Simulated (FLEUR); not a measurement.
## 1 ML Ni on Ir(001), 1 substrate layers: which magnetic order is lowest

A self-consistent run ends on one state, which hangs on the start. Several orders of 1 ML Ni on Ir(001), 1 substrate layers are started in FLEUR and their energies compared.

Program: FLEUR MaX-R8.1. Level of theory: Wu-Cohen GGA; all-electron FLAPW film, Dirac cores, scalar-relativistic bands. Results are calculated unless marked as measured.

## Step 1: The structure

The cell holds 2 atoms: 1 Ir and 1 Ni. Cell: a = 2.709 Å, b = 2.709 Å, c = 15.750 Å, α = 90.0°, β = 90.0°, γ = 90.0°. Pseudomorphic film on a typed substrate lattice, hard-sphere layer spacings, unrelaxed. Vacuum lies along c.

As a file:

```xyz
2
Lattice="2.7091 0.0000 0.0000 0.0000 2.7091 0.0000 0.0000 0.0000 15.7499" Properties=species:S:1:pos:R:3
Ir    0.0000    0.0000    7.0000
Ni    1.3545    1.3545    8.7499
```

## Step 2: Order 1, typed as ferro +

The parallel start is the test of whether parallel moments hold.

inpgen writes inp.xml from crystal.txt; cutoffs, mixing, functional, smearing and local orbitals are then set in the file. The k list default-1 (kpts.xml, not shown) is a Γ-centred 10×10×1 mesh; where the ranks do not divide the number of points, some are split in two of half the weight.

inp.xml reads:

```
<?xml version="1.0" encoding="UTF-8" standalone="no"?>
<fleurInput fleurInputVersion="0.39">
   <comment>
      NiIr
   </comment>
   <calculationSetup>
      <cutoffs Kmax="3.6" Gmax="12.6" GmaxXC="12.6" numbands="0"/>
      <scfLoop itmax="120" minDistance="0.00002" maxIterBroyd="15" imix="Anderson" alpha="0.03" precondParam="0.0" spinf="2.0" sdNocoIR="T"/>
      <coreElectrons ctail="T" frcor="F" kcrel="1" coretail_lmax="0"/>
      <xcFunctional name="wc" relativisticCorrections="F"/>
      <magnetism jspins="2"/>
      <soc l_soc="F" theta="0.0" phi="0.0" spav="F"/>
      <expertModes spex="0" secvar="F"/>
      <geometryOptimization l_f="F" forcealpha="1.0" forcemix="BFGS" epsdisp="0.00001" epsforce="0.00001"/>
      <ldaU l_linMix="F" mixParam="0.05" spinf="1.0"/>
   </calculationSetup>
   <cell>
      <bzIntegration valenceElectrons="33.0" mode="hist" fermiSmearingEnergy="0.00293995">
         <kPointListSelection listName="default-1"/>
         <xi:include xmlns:xi="http://www.w3.org/2001/XInclude" href="kpts.xml"> </xi:include>
      </bzIntegration>
      <xi:include xmlns:xi="http://www.w3.org/2001/XInclude" href="sym.xml"> </xi:include>
      <filmLattice scale="1.0" dVac="8.77" dTilda="11.27">
         <bravaisMatrixFilm>
            <row-1>    5.1193965729178723     0.0000000000000000</row-1>
            <row-2>    0.0000000000000000     5.1193965729178723</row-2>
         </bravaisMatrixFilm>
         <vacuumEnergyParameters vacuum="1" spinUp="-.25" spinDown="-.25"/>
         <vacuumEnergyParameters vacuum="2" spinUp="-.25" spinDown="-.25"/>
      </filmLattice>
   </cell>
   <atomSpecies>
      <species name="Iridium (Ir)" element="Ir" atomicNumber="77">
         <mtSphere radius="2.33" gridPoints="771" logIncrement="0.017"/>
         <atomicCutoffs lmax="8" lnonsphr="6"/>
         <electronConfig flipSpins="F">
            <coreConfig>(1s1/2) (2s1/2) (2p1/2) (2p3/2) (3s1/2) (3p1/2) (3p3/2) (4s1/2) (3d3/2) (3d5/2) (4p1/2) (4p3/2) (5s1/2) (4d3/2) (4d5/2) (4f5/2) (4f7/2)</coreConfig>
            <valenceConfig>(5p1/2) (5p3/2) (6s1/2) (5d3/2) (5d5/2)</valenceConfig>
            <stateOccupation state="(5d3/2)" spinUp="1.400000" spinDown="1.400000"/>
            <stateOccupation state="(5d5/2)" spinUp="2.100000" spinDown="2.100000"/>
         </electronConfig>
         <energyParameters s="6" p="6" d="5" f="5"/>
         <lo type="SCLO" l="1" n="5" eDeriv="0"/>
      </species>
      <species name="Nickel (Ni1.001" element="Ni" atomicNumber="28">
         <mtSphere radius="2.33" gridPoints="771" logIncrement="0.016"/>
         <atomicCutoffs lmax="8" lnonsphr="6"/>
         <electronConfig flipSpins="F">
            <coreConfig>(1s1/2) (2s1/2) (2p1/2) (2p3/2)</coreConfig>
            <valenceConfig>(3s1/2) (3p1/2) (3p3/2) (4s1/2) (3d3/2) (3d5/2)</valenceConfig>
            <stateOccupation state="(3d3/2)" spinUp="1.6" spinDown="1.6"/>
            <stateOccupation state="(3d5/2)" spinUp="2.9005" spinDown="1.8995"/>
         </electronConfig>
         <energyParameters s="4" p="4" d="3" f="4"/>
         <lo type="SCLO" l="0" n="3" eDeriv="0"/>
         <lo type="SCLO" l="1" n="3" eDeriv="0"/>
      </species>
   </atomSpecies>
   <atomGroups>
      <atomGroup species="Iridium (Ir)">
         <filmPos label="                   1">.0000000000 .0000000000 -1.6533920420</filmPos>
         <force calculate="T" relaxXYZ="TTT"/>
      </atomGroup>
      <atomGroup species="Nickel (Ni1.001">
         <filmPos label="                   2">1.000/2.000 1.000/2.000 1.6533920420</filmPos>
         <force calculate="T" relaxXYZ="TTT"/>
      </atomGroup>
   </atomGroups>
   <output dos="F" band="F" slice="F">
      <bandDOS minEnergy="-.5*Htr" maxEnergy="0.5*Htr" sigma="0.015" storeEVData="T"/>
      <plotting iplot="0" polar="F">
         <plot TwoD="T" vec1="  1.0  0.0  0.0" vec2="  0.0  1.0  0.0" vec3="  0.0  0.0  1.0" zero="  0.0  0.0 -0.5" file="plot"/>
      </plotting>
      <moessbauerParams electricFieldGradient="F" isomerShift="F" coreHyperfine="F" valenceHyperfine="F"/>
   </output>
</fleurInput>
```

crystal.txt reads:

```
NiIr
&input film=T cartesian=F /
2.70906800000  0.00000000000  0.00000000000
0.00000000000  2.70906800000  0.00000000000
0.00000000000  0.00000000000  1.00000000000
1.8897261246
1.0 1.0 1.0

2
77 0.00000000000  0.00000000000  -1.65339204199
28 0.50000000000  0.50000000000  1.65339204199 : 1.001

&kpt div1=10 div2=10 div3=1 gamma=T /
```

Run with:

```console
$ OMP_NUM_THREADS=1 inpgen -f crystal.txt > inpgen.log  # inp.xml is then edited as shown
$ OMP_NUM_THREADS=1 mpirun -n 4 fleur_MPI > fleur.log
```

Output:

```text
Welcome to FLEUR        (www.flapw.de)
      MaX-Release 8.1          (www.max-centre.eu)

 ========== k-point set info ==========
 Selected k-point list: default-1
 k-point list type: mesh
 0 x 0 x 0
 Number of k points: 24

 ------------Calculation Setup---------------------------
 Number of MPI-tasks      :            4
 Number of PE/node        :            4
 Number of OMP-threads    :            1
 k-points in parallel     :            4
 pe's per k-point         :            1
 No of k-point loops      :            6
 Eigenvalue solver        :       lapack
 Number of basis functions:          256
 Approximate size of matrices (H+S) per k-point:         0.002 GB
 --------------------------------------------------------
 [... lines of the core solver left out ...]
 Iteration:     1   Distance:      23.50099026 me/bohr^3
 [... lines of the core solver left out ...]
 Iteration:     2   Distance:      15.54876239 me/bohr^3
 [... lines of the core solver left out ...]
[... rest left out ...]

--- out.xml (last complete iteration) ---
<iteration numberForCurrentRun="  112" overallNumber="  112">
         <energyParameters units="Htr">
            <atomicEP atomType="1" spin="1" branch="6s" branchLowest="-3.55" branchHighest="1.53" value="-0.3963485567"/>
            <atomicEP atomType="1" spin="1" branch="6p" branchLowest="-1.91" branchHighest="2.60" value="-0.2453009904"/>
            <atomicEP atomType="1" spin="1" branch="5d" branchLowest="-10.63" branchHighest="0.13" value="-0.2793706698"/>
            <atomicEP atomType="1" spin="1" branch="5f" branchLowest="-2.25" branchHighest="2.29" value="0.0365190377"/>
            <loAtomicEP atomType="1" spin="1" branch="5p" branchLowest="-18.18" branchHighest="-1.91" value="-2.0105111279"/>
            <atomicEP atomType="2" spin="1" branch="4s" branchLowest="-3.95" branchHighest="1.08" value="-0.2750484196"/>
            <atomicEP atomType="2" spin="1" branch="4p" branchLowest="-2.49" branchHighest="1.67" value="-0.1272754941"/>
            <atomicEP atomType="2" spin="1" branch="3d" branchLowest="-9.99" branchHighest="-0.14" value="-0.2293906324"/>
            <atomicEP atomType="2" spin="1" branch="4f" branchLowest="-9.99" branchHighest="3.04" value="0.1975840045"/>
            <loAtomicEP atomType="2" spin="1" branch="3s" branchLowest="-35.93" branchHighest="-3.95" value="-3.9500057768"/>
            <loAtomicEP atomType="2" spin="1" branch="3p" branchLowest="-30.90" branchHighest="-2.49" value="-2.5006258558"/>
            <vacuumEP vacuum="1" spin="1" vzIR="-0.2291682241" vzInf="0.0000000000" value="-0.2500000000"/>
            <vacuumEP vacuum="2" spin="1" vzIR="-0.2630801172" vzInf="0.0307626366" value="-0.2192373634"/>
            <atomicEP atomType="1" spin="2" branch="6s" branchLowest="-3.55" branchHighest="1.54" value="-0.3939426685"/>
            <atomicEP atomType="1" spin="2" branch="6p" branchLowest="-1.91" branchHighest="2.60" value="-0.2430334594"/>
            <atomicEP atomType="1" spin="2" branch="5d" branchLowest="-10.63" branchHighest="0.13" value="-0.2762315790"/>
            <atomicEP atomType="1" spin="2" branch="5f" branchLowest="-2.25" branchHighest="2.30" value="0.0387650426"/>
            <loAtomicEP atomType="1" spin="2" branch="5p" branchLowest="-18.18" branchHighest="-1.91" value="-2.0073442025"/>
            <atomicEP atomType="2" spin="2" branch="4s" branchLowest="-3.94" branchHighest="1.09" value="-0.2746237584"/>
            <atomicEP atomType="2" spin="2" branch="4p" branchLowest="-2.48" branchHighest="1.68" value="-0.1273271223"/>
            <atomicEP atomType="2" spin="2" branch="3d" branchLowest="-9.99" branchHighest="-0.13" value="-0.2229336568"/>
            <atomicEP atomType="2" spin="2" branch="4f" branchLowest="-9.99" branchHighest="3.05" value="0.1972037868"/>
            <loAtomicEP atomType="2" spin="2" branch="3s" branchLowest="-35.92" branchHighest="-3.94" value="-3.9416486189"/>
            <loAtomicEP atomType="2" spin="2" branch="3p" branchLowest="-30.90" branchHighest="-2.48" value="-2.4925177675"/>
            <vacuumEP vacuum="1" spin="2" vzIR="-0.2279143455" vzInf="0.0000000000" value="-0.2500000000"/>
            <vacuumEP vacuum="2" spin="2" vzIR="-0.2606312040" vzInf="0.0307626366" value="-0.2192373634"/>
         </energyParameters>
         <bandgap value="0.0022650366" units="eV"/>
         <sumValenceSingleParticleEnergies value="-39.6191145146" units="Htr"/>
         <FermiEnergy value="-0.1782810842" units="Htr"/>
         <valenceDensity>
            <mtCharges spin="1">
               <mtCharge atomType="1" total="6.3965004" s="0.2040187" p="3.0736541" d="3.1011340" f="0.0141301"/>
               <mtCharge atomType="2" total="8.5956114" s="1.1938356" p="3.1438093" d="4.2434561" f="0.0108301"/>
            </mtCharges>
            <mtCharges spin="2">
               <mtCharge atomType="1" total="6.2658447" s="0.2007396" p="3.0742335" d="2.9733237" f="0.0140127"/>
               <mtCharge atomType="2" total="8.4037383" s="1.1931995" p="3.1428651" d="4.0534071" f="0.0106463"/>
            </mtCharges>
            <spinDependentCharge spin="1" total="16.6694551" interstitial="1.5538483" mtSpheres="14.9921117" vacuum1="0.0437896" vacuum2="0.0797054"/>
            <spinDependentCharge spin="2" total="16.3305453" interstitial="1.5430063" mtSpheres="14.6695830" vacuum1="0.0420780" vacuum2="0.0758780"/>
            <totalCharge value="33.0000003400"/>
         </valenceDensity>
         <allElectronCharges>
            <spinDependentCharge spin="1" total="52.6694575" interstitial="1.5558961" mtSpheres="50.9900552" vacuum1="0.0437896" vacuum2="0.0797166"/>
            <spinDependentCharge spin="2" total="52.3305428" interstitial="1.5450491" mtSpheres="50.6675266" vacuum1="0.0420780" vacuum2="0.0758892"/>
            <totalCharge value="105.0000003140"/>
         </allElectronCharges>
         <magneticMomentsInMTSpheres units="muBohr">
            <globalMagMoment atomType="1" vec="0.00000   0.00000   0.13065"/>
            <localMagMoment atomType="1" vec="0.00000   0.00000   0.13065"/>
            <globalMagMoment atomType="2" vec="0.00000   0.00000   0.19187"/>
            <localMagMoment atomType="2" vec="0.00000   0.00000   0.19187"/>
         </magneticMomentsInMTSpheres>
         <moessbauerParams unitsHFF="kG" unitsIS="e/bohr^3" unitsEFG="Htr/bohr^2">
         </moessbauerParams>
         <totalEnergy value="   -19377.2793737946" units="Htr">
            <sumOfEigenvalues value="   -11888.6306173187">
               <coreElectrons value="-11849.0115028041"/>
               <valenceElectrons value="-39.6191145146"/>
            </sumOfEigenvalues>
            <densityCoulombPotentialIntegral value="-33246.9668427475"/>
            <densityEffectivePotentialIntegral value="-33785.9141545938"/>
            <chargeDenXCDenIntegral value="-411.0148363155"/>
            <FockExchangeEnergyValence value="0.0000000000"/>
            <FockExchangeEnergyCore value="0.0000000000"/>
            <atomTypeDependentContributions atomType="1">
               <electronNucleiInteractionDifferentMTs value="22383.0240187578"/>
               <MadelungTerm value="-29.1722735933"/>
            </atomTypeDependentContributions>
            <atomTypeDependentContributions atomType="2">
               <electronNucleiInteractionDifferentMTs value="1823.9951088871"/>
               <MadelungTerm value="-3.8732521424"/>
            </atomTypeDependentContributions>
            <tkbTimesEntropy value="0.0035355109"/>
            <freeEnergy value="-19377.2829093055"/>
            <extrapolationTo0K value="-19377.2811415501"/>
         </totalEnergy>
         <densityConvergence units="me/bohr^3">
            <chargeDensity spin="1" distance="0.0000065370"/>
            <chargeDensity spin="2" distance="0.0000069283"/>
            <overallChargeDensity distance="0.0000057320"/>
            <spinDensity distance="0.0000121907"/>
         </densityConvergence>
      </iteration>
```

Run time: 2.3 min. Hardware: 4 MPI ranks of Arm Neoverse V2, shared host; peak memory 0.29 GiB; 9.2 min of CPU time.

Read from the output:

```
free energy                                                       : -527282.7296 eV
program's band gap on this mesh (in a metal only a level spacing) : 0.002265 eV
magnetization                                                     : 0.3389 μB
final state                                                       : ferromagnetic
largest moment                                                    : 0.1919 μB
```

After 112 cycles the largest moment stands at 0.192 μB.

[end of part 1 of 3]

[Logs and program files are shortened in this print: banners, set-up blocks, solver, clock and traceback lines can be left out without a mark of their own.]

[Logs are printed without paths, hosts, clocks, repeated set-up lines and the standing remarks that a program may print on its own settings, such as how far it seeks lower states.]

[Hosts, paths, dates, database ids (printed as entryN), source tags and the programs' standing remarks are cut or masked in the printed files.]

[Where a cell is said to come from a database of computed structures, the database is the Materials Project.]
